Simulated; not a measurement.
# The 1T-TiS2 monolayer under a gate

Wanted: Fermi level and gate voltage of the 1T-TiS2 monolayer as it is charged.

Program: an electronic-structure code. Level of theory: plane-wave DFT, PBE-D3(BJ), built-in PAW. Results are calculated unless marked as measured.

### Step 1. Set-up

The cell holds 3 atoms: 2 S and 1 Ti. Cell: a = 3.410 Å, b = 3.410 Å, c = 37.214 Å, α = 90.0°, β = 90.0°, γ = 120.0°. Vacuum lies along c.

### Step 2. Relaxing the slab

The starting cell is a guess, so the in-plane lattice and the atoms are relaxed first, with the slab cut off from its images along the normal.

Input file input.yaml:

```yaml
crystal:
  lattice:
    - [3.41, 0.0, 0.0]
    - [-1.705, 2.9531466269, 0.0]
    - [0.0, 0.0, 37.2138828937]
  atoms:
    - { symbol: S, position: [0.6666666667, 0.3333333333, 0.4581623489] }
    - { symbol: Ti, position: [0.0, 0.0, 0.5] }
    - { symbol: S, position: [0.3333333333, 0.6666666667, 0.5418376511] }
  periodic: [true, true, false]
kpoints:
  mp_grid: { grid: [12, 12, 1] }
hamiltonian:
  xc: pbe
  dispersion: d3bj
scf:
  occupations: { method: fermi_dirac, width: 0.05 }
  convergence: { dr2_threshold: 1.0e-09 }
relax:
  f_tol: 0.004
  max_steps: 90
  cell: {}
output:
  write_potential: true
  write_density: true
  volumetric_format: npy
```

The run is started by

```bash
> dft run input.yaml --threads 4 --pin off --max-ram 6144MiB --backend cpu --events-out ev --progress --plain --runs-dir out
```

Numbers of over 12 decimals in the logs are rounded to 6 here.

The log of the run:

```text
Warning: relax.cell: scf.convergence.dr2_threshold = 1e-9 eV is looser than the 1.74445050681e-10 eV advised for a relaxation that steers and ends on the stress (1e-10 eV for each atom of the cell: 3, times the square of relax.cell.stress_2d_tol = 0.05 N/m over 13.1 Å (the atoms' height at the walk's start and 5 Å past either face), 3.813e-2 GPa, over a crystal's default 0.05). What an SCF threshold leaves in a stress goes as its square root, and in the free energy as the threshold itself, and one threshold admits the most on a small cell: [figures from the program's tests cut] Set scf.convergence.dr2_threshold to 1.74445050681e-10 eV or tighter. [rest of the remark cut]
Engine: dft, aarch64-unknown-linux-gnu
Pseudopotentials: kind: paw
Pseudopotential: S, paw, valence charge 6, recommended cutoff 420 eV (normal), S.paw
Pseudopotential: Ti, paw, valence charge 12, recommended cutoff 420 eV (normal), Ti.paw
Functional definition: PBE
  parameter kappa = 0.804
  parameter beta = 0.066725
  exchange = pbe_x(kappa = kappa, mu = beta*pi^2/3)
  correlation = pbe_c(beta = beta)
Crystal: 3 atoms, lattice volume = 374.752 Å³
Basis set: ecut = 420 eV, 7349 PW (Γ), exchange–correlation on 48×48×500 points (8 copies of the dense FFT grid, shifted against one another)
Bands: 16, of which v1, the nominal top of the filled ones, is band 12 counted from 1 (11 counted from 0)
Symmetry: 12 space group operations
Space group: P-3m1 (ITA 164), of the structure as read, at distance tolerance 7.2e-5 Å
k-points: 19 of 144
Non-local potential: S, projectors of the file, l = 0: 2, l = 1: 2, l = 2: 2
Non-local potential: Ti, projectors of the file, l = 0: 3, l = 1: 2, l = 2: 3, l = 3: 1
PAW form: soft (Blöchl's): semilocal exchange-correlation on the pseudo side does not see the compensation charge
PAW one-centre angular grid: S, 110 points (default); XC on 64 Gauss nodes
PAW one-centre angular grid: Ti, 590 points (default); XC on 64 Gauss nodes
Initial density: superposition of atomic densities (neutral atoms: chi_scale 0, normalization atom), corrected by the library's trained network
Initial wavefunctions: pseudopotential atomic-orbital guess
Functional: x = pbe(κ = 0.804, μ = 0.219515), c = pbe(β = 0.066725)
SCF iter   1: F=—  HF=-4308.275966 eV  |F-HF|=—  |Δ(HF+E_count)|=         —  Δρ=8.10e-4  dr2=3.51e-3  ethr=1.77e-3  ⟨swp⟩=12.1  Hψ=2554  notcnv=0
preconditioner: auto → LDOS  [metal: Δε(μ)=0.108 eV  Ē_g=6.577 eV  σ=0.050 eV  W_gap=0.43  n_scr=20 (ndim 8)  ℏωp=7.7 eV  f_vac=0.808  D(μ)=0.72/eV (n_scr^D=6)  β→1.0]
SCF iter   2: F=—  HF=-4308.277977 eV  |F-HF|=—  |Δ(HF+E_count)|=   2.01e-3  Δρ=1.06e-3  dr2=1.03e-2  ethr=1.46e-5  ⟨swp⟩=3.1  Hψ=899  notcnv=0
SCF iter   3: F=—  HF=-4308.277124 eV  |F-HF|=—  |Δ(HF+E_count)|=   8.53e-4  Δρ=3.43e-4  dr2=1.25e-3  ethr=1.46e-5  ⟨swp⟩=2.1  Hψ=499  notcnv=0
SCF iter   4: F=—  HF=-4308.277009 eV  |F-HF|=—  |Δ(HF+E_count)|=   1.15e-4  Δρ=7.61e-5  dr2=4.53e-5  ethr=5.20e-6  ⟨swp⟩=2.2  Hψ=447  notcnv=0
SCF iter   5: F=—  HF=-4308.276951 eV  |F-HF|=—  |Δ(HF+E_count)|=   5.81e-5  Δρ=1.18e-5  dr2=7.32e-7  ethr=1.89e-7  ⟨swp⟩=2.4  Hψ=515  notcnv=0
SCF iter   6: F=—  HF=-4308.276872 eV  |F-HF|=—  |Δ(HF+E_count)|=   7.88e-5  Δρ=3.59e-6  dr2=7.17e-8  ethr=3.05e-9  ⟨swp⟩=3.3  Hψ=677  notcnv=0
SCF iter   7: F=—  HF=-4308.276872 eV  |F-HF|=—  |Δ(HF+E_count)|=   5.26e-8  Δρ=1.57e-6  dr2=6.97e-9  ethr=2.99e-10  ⟨swp⟩=2.7  Hψ=505  notcnv=0
SCF iter   8: F=-4308.276872 eV  HF=-4308.276872 eV  |F-HF|=1.93e-9  |Δ(HF+E_count)|=   1.08e-8  Δρ=5.02e-7  dr2=9.20e-10  ethr=4.17e-12  ⟨swp⟩=11.6  Hψ=2375  notcnv=0
SCF 1 converged in 8 iterations: F = -4308.276872 eV  dr2 = 9.20e-10
  greatest PAW one-centre occupation: 0.999 electrons in one spin orbital (limit 2), on the Ti atom at site 1 (counted from 0), in its partial waves of l = 0
relax step   1: F+E_penalty+E_count = -4308.27687191 eV  Δ(F+E_penalty+E_count) = +0.000e0 eV  max|allowed force component| = 1.564e0 eV/Å  Δτ_max = 0.0000 Å  P = -4.189 N/m  Ω = 374.752 Å³  fix = [c, alpha, beta]  reactions: c -0.000 N/m  (8 SCF iters, accepted)
Crystal: 3 atoms, lattice volume = 376.258 Å³
Initial density: handed on by an earlier stage of this run
Initial wavefunctions: those handed on with the density
iter 1 solved again at ethr=1.12e-3 eV; its pass at ethr=3.10e-3 eV (dr2=2.68e-1 eV) is discarded
SCF iter   1: F=—  HF=-4308.520669 eV  |F-HF|=—  |Δ(HF+E_count)|=         —  Δρ=5.57e-3  dr2=3.21e-1  ethr=1.12e-3  ⟨swp⟩=2.0  Hψ=2938  notcnv=0
preconditioner: auto → LDOS  [insulator: Δε(μ)=0.484 eV  Ē_g=6.898 eV  σ=0.050 eV  W_gap=0.51  n_scr=20 (ndim 8)  ℏωp=7.7 eV  f_vac=0.821  D(μ)=0.40/eV (n_scr^D=4)  ε∞_Penn≈2.2  β→1.0]
SCF iter   2: F=—  HF=-4308.725323 eV  |F-HF|=—  |Δ(HF+E_count)|=   2.05e-1  Δρ=1.23e-2  dr2=1.66e0  ethr=1.12e-3  ⟨swp⟩=4.9  Hψ=795  notcnv=0  recentre
preconditioner: auto → Resta (q_TF=auto, 1.725 Å⁻¹)  ε∞=2.1  [insulator: Δε(μ)=0.620 eV  Ē_g=7.444 eV  σ=0.050 eV  W_gap=1.00  n_scr=20 (ndim 8)  ℏωp=7.7 eV  f_vac=0.819  D(μ)=0.00/eV (n_scr^D=0)  ε∞_Penn≈2.1  vacuum switching on, ρ_ref=4.0e-3 e/Å³  β→0.5]
SCF iter   3: F=—  HF=-4308.472289 eV  |F-HF|=—  |Δ(HF+E_count)|=   2.53e-1  Δρ=1.35e-3  dr2=8.44e-3  ethr=1.12e-3  ⟨swp⟩=4.1  Hψ=826  notcnv=0
SCF iter   4: F=—  HF=-4308.472933 eV  |F-HF|=—  |Δ(HF+E_count)|=   6.45e-4  Δρ=8.42e-4  dr2=3.11e-3  ethr=3.52e-5  ⟨swp⟩=2.7  Hψ=668  notcnv=0
SCF iter   5: F=—  HF=-4308.472444 eV  |F-HF|=—  |Δ(HF+E_count)|=   4.89e-4  Δρ=3.08e-4  dr2=6.43e-4  ethr=1.30e-5  ⟨swp⟩=3.4  Hψ=706  notcnv=0
SCF iter   6: F=—  HF=-4308.472367 eV  |F-HF|=—  |Δ(HF+E_count)|=   7.71e-5  Δρ=7.29e-5  dr2=2.07e-5  ethr=2.68e-6  ⟨swp⟩=2.5  Hψ=455  notcnv=0
SCF iter   7: F=—  HF=-4308.472395 eV  |F-HF|=—  |Δ(HF+E_count)|=   2.73e-5  Δρ=3.49e-5  dr2=3.83e-6  ethr=8.61e-8  ⟨swp⟩=3.3  Hψ=643  notcnv=0
SCF iter   8: F=—  HF=-4308.472394 eV  |F-HF|=—  |Δ(HF+E_count)|=   1.06e-6  Δρ=6.22e-6  dr2=1.42e-7  ethr=1.59e-8  ⟨swp⟩=2.6  Hψ=629  notcnv=0
SCF iter   9: F=—  HF=-4308.472312 eV  |F-HF|=—  |Δ(HF+E_count)|=   8.12e-5  Δρ=1.03e-6  dr2=4.70e-9  ethr=5.93e-10  ⟨swp⟩=2.8  Hψ=600  notcnv=0
SCF iter  10: F=-4308.472312 eV  HF=-4308.472312 eV  |F-HF|=9.46e-11  |Δ(HF+E_count)|=  4.89e-10  Δρ=2.46e-7  dr2=1.85e-10  ethr=4.17e-12  ⟨swp⟩=12.6  Hψ=2696  notcnv=0
SCF 2 converged in 10 iterations: F = -4308.472312 eV  dr2 = 1.85e-10
relax step   2: F+E_penalty+E_count = -4308.47231240 eV  Δ(F+E_penalty+E_count) = -1.954e-1 eV  max|allowed force component| = 6.449e-1 eV/Å  Δτ_max = 0.1966 Å  P = +0.327 N/m  Ω = 376.258 Å³  energy of the carried Pulay correction = -1.112e-5 eV  fix = [c, alpha, beta]  reactions: c +0.000 N/m  (10 SCF iters, accepted)
Crystal: 3 atoms, lattice volume = 370.943 Å³
Basis set: ecut = 420 eV, 7301 PW (Γ), exchange–correlation on 48×48×500 points (8 copies of the dense FFT grid, shifted against one another)
iter 1 solved again at ethr=1.08e-4 eV; its pass at ethr=3.10e-3 eV (dr2=2.59e-2 eV) is discarded
SCF iter   1: F=—  HF=-4308.516470 eV  |F-HF|=—  |Δ(HF+E_count)|=         —  Δρ=1.71e-3  dr2=2.38e-2  ethr=1.08e-4  ⟨swp⟩=2.1  Hψ=2854  notcnv=0
preconditioner: auto → LDOS  [insulator: Δε(μ)=0.388 eV  Ē_g=6.981 eV  σ=0.050 eV  W_gap=0.63  n_scr=20 (ndim 8)  ℏωp=7.7 eV  f_vac=0.813  D(μ)=0.43/eV (n_scr^D=4)  ε∞_Penn≈2.2  β→1.0]
SCF iter   2: F=—  HF=-4308.530632 eV  |F-HF|=—  |Δ(HF+E_count)|=   1.42e-2  Δρ=3.91e-3  dr2=1.46e-1  ethr=9.93e-5  ⟨swp⟩=3.9  Hψ=724  notcnv=0  recentre
SCF iter   3: F=—  HF=-4308.513749 eV  |F-HF|=—  |Δ(HF+E_count)|=   1.69e-2  Δρ=7.75e-4  dr2=4.57e-3  ethr=9.93e-5  ⟨swp⟩=3.3  Hψ=673  notcnv=0
SCF iter   4: F=—  HF=-4308.513368 eV  |F-HF|=—  |Δ(HF+E_count)|=   3.81e-4  Δρ=1.60e-4  dr2=8.58e-5  ethr=1.91e-5  ⟨swp⟩=2.7  Hψ=506  notcnv=0
SCF iter   5: F=—  HF=-4308.513300 eV  |F-HF|=—  |Δ(HF+E_count)|=   6.82e-5  Δρ=4.11e-5  dr2=4.03e-6  ethr=3.58e-7  ⟨swp⟩=3.1  Hψ=657  notcnv=0
SCF iter   6: F=—  HF=-4308.513302 eV  |F-HF|=—  |Δ(HF+E_count)|=   1.83e-6  Δρ=1.61e-5  dr2=7.83e-7  ethr=1.68e-8  ⟨swp⟩=3.5  Hψ=656  notcnv=0
SCF iter   7: F=—  HF=-4308.513222 eV  |F-HF|=—  |Δ(HF+E_count)|=   8.01e-5  Δρ=4.18e-6  dr2=5.11e-8  ethr=3.26e-9  ⟨swp⟩=2.6  Hψ=571  notcnv=0
SCF iter   8: F=—  HF=-4308.513222 eV  |F-HF|=—  |Δ(HF+E_count)|=   1.23e-9  Δρ=1.33e-6  dr2=3.74e-9  ethr=2.13e-10  ⟨swp⟩=3.1  Hψ=669  notcnv=0
SCF iter   9: F=-4308.513222 eV  HF=-4308.513222 eV  |F-HF|=4.06e-10  |Δ(HF+E_count)|=   1.38e-9  Δρ=2.35e-7  dr2=1.23e-10  ethr=4.17e-12  ⟨swp⟩=11.7  Hψ=2417  notcnv=0
SCF 3 converged in 9 iterations: F = -4308.513222 eV  dr2 = 1.23e-10
relax step   3: F+E_penalty+E_count = -4308.51322194 eV  Δ(F+E_penalty+E_count) = -4.091e-2 eV  max|allowed force component| = 5.554e-2 eV/Å  Δτ_max = 0.0663 Å  P = -0.762 N/m  Ω = 370.943 Å³  energy of the carried Pulay correction = +2.834e-5 eV  fix = [c, alpha, beta]  reactions: c -0.000 N/m  (9 SCF iters, accepted)
[...]
relax step   4: F+E_penalty+E_count = -4308.51593651 eV  Δ(F+E_penalty+E_count) = -2.715e-3 eV  max|allowed force component| = 2.397e-2 eV/Å  Δτ_max = 0.0042 Å  P = -0.260 N/m  Ω = 367.439 Å³  energy of the carried Pulay correction = +5.467e-5 eV  fix = [c, alpha, beta]  reactions: c -0.000 N/m  (8 SCF iters, accepted)
[...]
relax step   5: F+E_penalty+E_count = -4308.51626958 eV  Δ(F+E_penalty+E_count) = -3.331e-4 eV  max|allowed force component| = 2.111e-3 eV/Å  Δτ_max = 0.0008 Å  P = -0.004 N/m  Ω = 365.911 Å³  energy of the carried Pulay correction = +6.623e-5 eV  fix = [c, alpha, beta]  reactions: c -0.000 N/m  (7 SCF iters, accepted)
Initial wavefunctions: pseudopotential atomic-orbital guess (no wavefunctions were taken with the density)
iter 1 solved again at ethr=4.97e-7 eV; its pass at ethr=3.10e-3 eV (dr2=1.19e-4 eV) is discarded
SCF iter   1: F=—  HF=-4308.516312 eV  |F-HF|=—  |Δ(HF+E_count)|=         —  Δρ=6.39e-6  dr2=2.09e-8  ethr=4.97e-7  ⟨swp⟩=5.0  Hψ=3852  notcnv=0
eigensolver tolerance schedule: the retry pair's looser diagonalisation over-reported the residual by 5710.58 of it (diagonalisation noise at 10.77 of the residual, at the tolerance the schedule requests for it); recorded, not acted on — ethr = c·dr2/N_el stays at c = 1.0e-1
preconditioner: auto → LDOS  [insulator: Δε(μ)=0.350 eV  Ē_g=7.005 eV  σ=0.050 eV  W_gap=0.70  n_scr=20 (ndim 8)  ℏωp=7.8 eV  f_vac=0.814  D(μ)=0.45/eV (n_scr^D=4)  ε∞_Penn≈2.2  β→1.0]
SCF iter   2: F=—  HF=-4308.516192 eV  |F-HF|=—  |Δ(HF+E_count)|=   1.20e-4  Δρ=1.64e-6  dr2=1.05e-8  ethr=8.70e-11  ⟨swp⟩=5.3  Hψ=1083  notcnv=0
SCF iter   3: F=—  HF=-4308.516192 eV  |F-HF|=—  |Δ(HF+E_count)|=  8.68e-10  Δρ=1.37e-6  dr2=1.66e-8  ethr=4.35e-11  ⟨swp⟩=2.9  Hψ=598  notcnv=0
SCF iter   4: F=—  HF=-4308.516192 eV  |F-HF|=—  |Δ(HF+E_count)|=  3.21e-10  Δρ=3.38e-7  dr2=1.20e-9  ethr=4.35e-11  ⟨swp⟩=2.1  Hψ=352  notcnv=0
SCF iter   5: F=-4308.516192 eV  HF=-4308.516192 eV  |F-HF|=1.82e-12  |Δ(HF+E_count)|=  2.44e-10  Δρ=1.56e-7  dr2=1.11e-10  ethr=4.17e-12  ⟨swp⟩=14.4  Hψ=2503  notcnv=0
SCF 6 converged in 5 iterations: F = -4308.516192 eV  dr2 = 1.11e-10
relax step   6: F+E_penalty+E_count = -4308.51619219 eV  Δ(F+E_penalty+E_count) = +7.739e-5 eV  max|allowed force component| = 2.144e-3 eV/Å  Δτ_max = 0.0000 Å  P = -0.003 N/m  Ω = 365.911 Å³  fix = [c, alpha, beta]  reactions: c -0.000 N/m  stress off target by 2.54e-3 N/m on what of the cell is left free  SCF on the basis re-selected at this cell (its energy is not comparable with the rows above)  (5 SCF iters)
basis re-selected at this cell: Δ(F+E_penalty+E_count) = +7.739e-5 eV, ΔP = +0.001 N/m vs the last step (what re-selecting the basis moved, of the pressure what is left beyond the Pulay correction that the steps carried, after the strain that the cell walked since its last selection, with what the two solves' SCF thresholds leave and, on support functions, any second-order correction that the steps lacked; it is no m [...]
SCF converged after 5 iterations
Free energy (F): -4308.516192 eV
Harris-Foulkes:  -4308.516192 eV  (|F-HF|=1.82e-12)
Internal energy: -4308.512337 eV  (E = F + TS)
E sigma→0 (E₀):  -4308.514264 eV
Entropy (-TS):   -0.003856 eV (-1.285 meV/atom)
Fermi energy:    -5.762693 eV
--- Per-component energies (eV) ---
  E_band       = -539.938741
  E_kinetic    = 485.828540
  E_local      = -43595.369669  (includes V_loc(G=0)·N_el)
  E_nonlocal   = 62.713700
  E_hartree    = 21491.683266
  E_xc         = -292.545205
  E_vxc        = -297.891352  (∫ρ·V_xc dr)
  E_paw        = -2246.857116  (= ΣΔE_a)
  E_vpaw       = -178.586486  (= ΣTr[D̂ρ^β])
  E_aug_tail   = 0.000136  (compensation charges beyond the density's cutoff)
  E_ewald      = 19786.866437
  E_disp       = -0.832426  (pairwise vdW)
  E_smearing   = -0.003856  (= −TS)
  E_closure    = 0.000000  (closes the sum)
  Σ components = -4308.516192   (vs F -4308.516192, Δ=0.00e0)
--- Forces (eV/Å), atoms counted from 1 ---
  atom   1  S      0.00000000     0.00000000    -0.00214439
  atom   2  Ti     0.00000000     0.00000000     0.00000000
  atom   3  S      0.00000000    -0.00000000     0.00214439
  max |Σ_I F_I| component: 3.70e-17 eV/Å
--- 2D stress c σ (N/m, compression-positive) ---
       -0.002544       0.000000      -0.000000
        0.000000      -0.002544      -0.000000
       -0.000000      -0.000000      -0.000000
  P = ½ c Tr σ = -0.0025 N/m
--- Band table (eV; the first three rows and the last of 19) ---
  k-point 0: bands = [... 8 lower, -8.4610, -7.2566, -5.6478, -5.6478, -5.2529, -5.2529, -4.6809, -2.0533]
  k-point 1: bands = [... 8 lower, -8.4323, -7.0298, -6.3809, -6.0691, -5.0851, -4.8482, -4.4994, -2.3543]
  k-point 2: bands = [... 8 lower, -8.3674, -7.5387, -6.7700, -6.5628, -5.1690, -4.4198, -4.1987, -2.7799]
  k-point 18: bands = [... 8 lower, -9.8323, -8.4620, -8.2001, -8.2001, -4.5005, -4.0743, -4.0743, -2.4401]
  the weakly bound empty levels are not read free of the cell's end (no_gap_told)
--- Relaxed structure (5 steps of the walk, 5 accepted, 1 SCFs on fresh bases) ---
  F+E_penalty+E_count = -4308.51619219 eV   max|allowed force component| = 2.144e-3 eV/Å   (the final SCF, on the basis selected at the relaxed cell)
  cell:  # Å, volume = 365.9115 Å³
    - [3.369537, 0, 0]
    - [-1.684768, 2.918105, 0]
    - [0, 0, 37.2138828937]
  atoms:
    - { symbol: S, position: [0.666667, 0.333333, 0.461528] }
    - { symbol: Ti, position: [0, 0, 0.5] }
    - { symbol: S, position: [0.333333, 0.666667, 0.538472] }
```

Elapsed: 10 s, on 4 threads of Arm Neoverse V2, shared host; peak memory 0.67 GiB; 38 s of CPU time.

Step by step:

```
step  energy less that of the first step (eV)  largest force component (eV/Å)  volume (Å³)
   1                                   0.0000                          1.5644       374.75
   2                                  -0.1954                          0.6449       376.26
   3                                  -0.2363                          0.0555       370.94
   4                                  -0.2391                          0.0240       367.44
   5                                  -0.2394                          0.0021       365.91
  6*                                  -0.2393                          0.0021       365.91
```

Relaxation steps marked * repeat the geometry before them on a plane-wave basis chosen anew for their cell, so energy and pressure can jump there.

Forces are held to the 12 operations that the run works with; a distortion that breaks them can't arise in this run.

```
cell as run  before  after  change
      a (Å)   3.410  3.370  -1.2 %
      b (Å)   3.410  3.370  -1.2 %
```

The atoms that moved most (Å, along periodic axes as changes of fractional coordinates times the final cell, across vacuum about the mean position):

```
atom     dx     dy      dz  length
  S1  0.000  0.000   0.125   0.125
  S3  0.000  0.000  -0.125   0.125
```

Final coordinates:

```xyz
3
Lattice="3.3695 0.0000 0.0000 -1.6848 2.9181 0.0000 0.0000 0.0000 37.2139" Properties=species:S:1:pos:R:3
S     1.6848    0.9727   17.1753
Ti    0.0000    0.0000   18.6069
S     0.0000    1.9454   20.0386
```

This step gave:

- energy at zero smearing: -4308.5143 eV

The lattice constant a goes from 3.410 to 3.370 Å.

[end of part 1 of 4]

[Logs are printed without paths, hosts, clocks, repeated set-up lines and the standing remarks that a program may print on its own settings, such as how far it seeks lower states.]

[Hosts, paths, dates, database ids (printed as entryN), source tags and the programs' standing remarks are cut or masked in the printed files.]

[Maps of the electrostatic potential energy from the program leave out the sawtooth potential of an applied field or a dipole correction, so their vacuum need not be flat; planar profiles and work functions include it.]
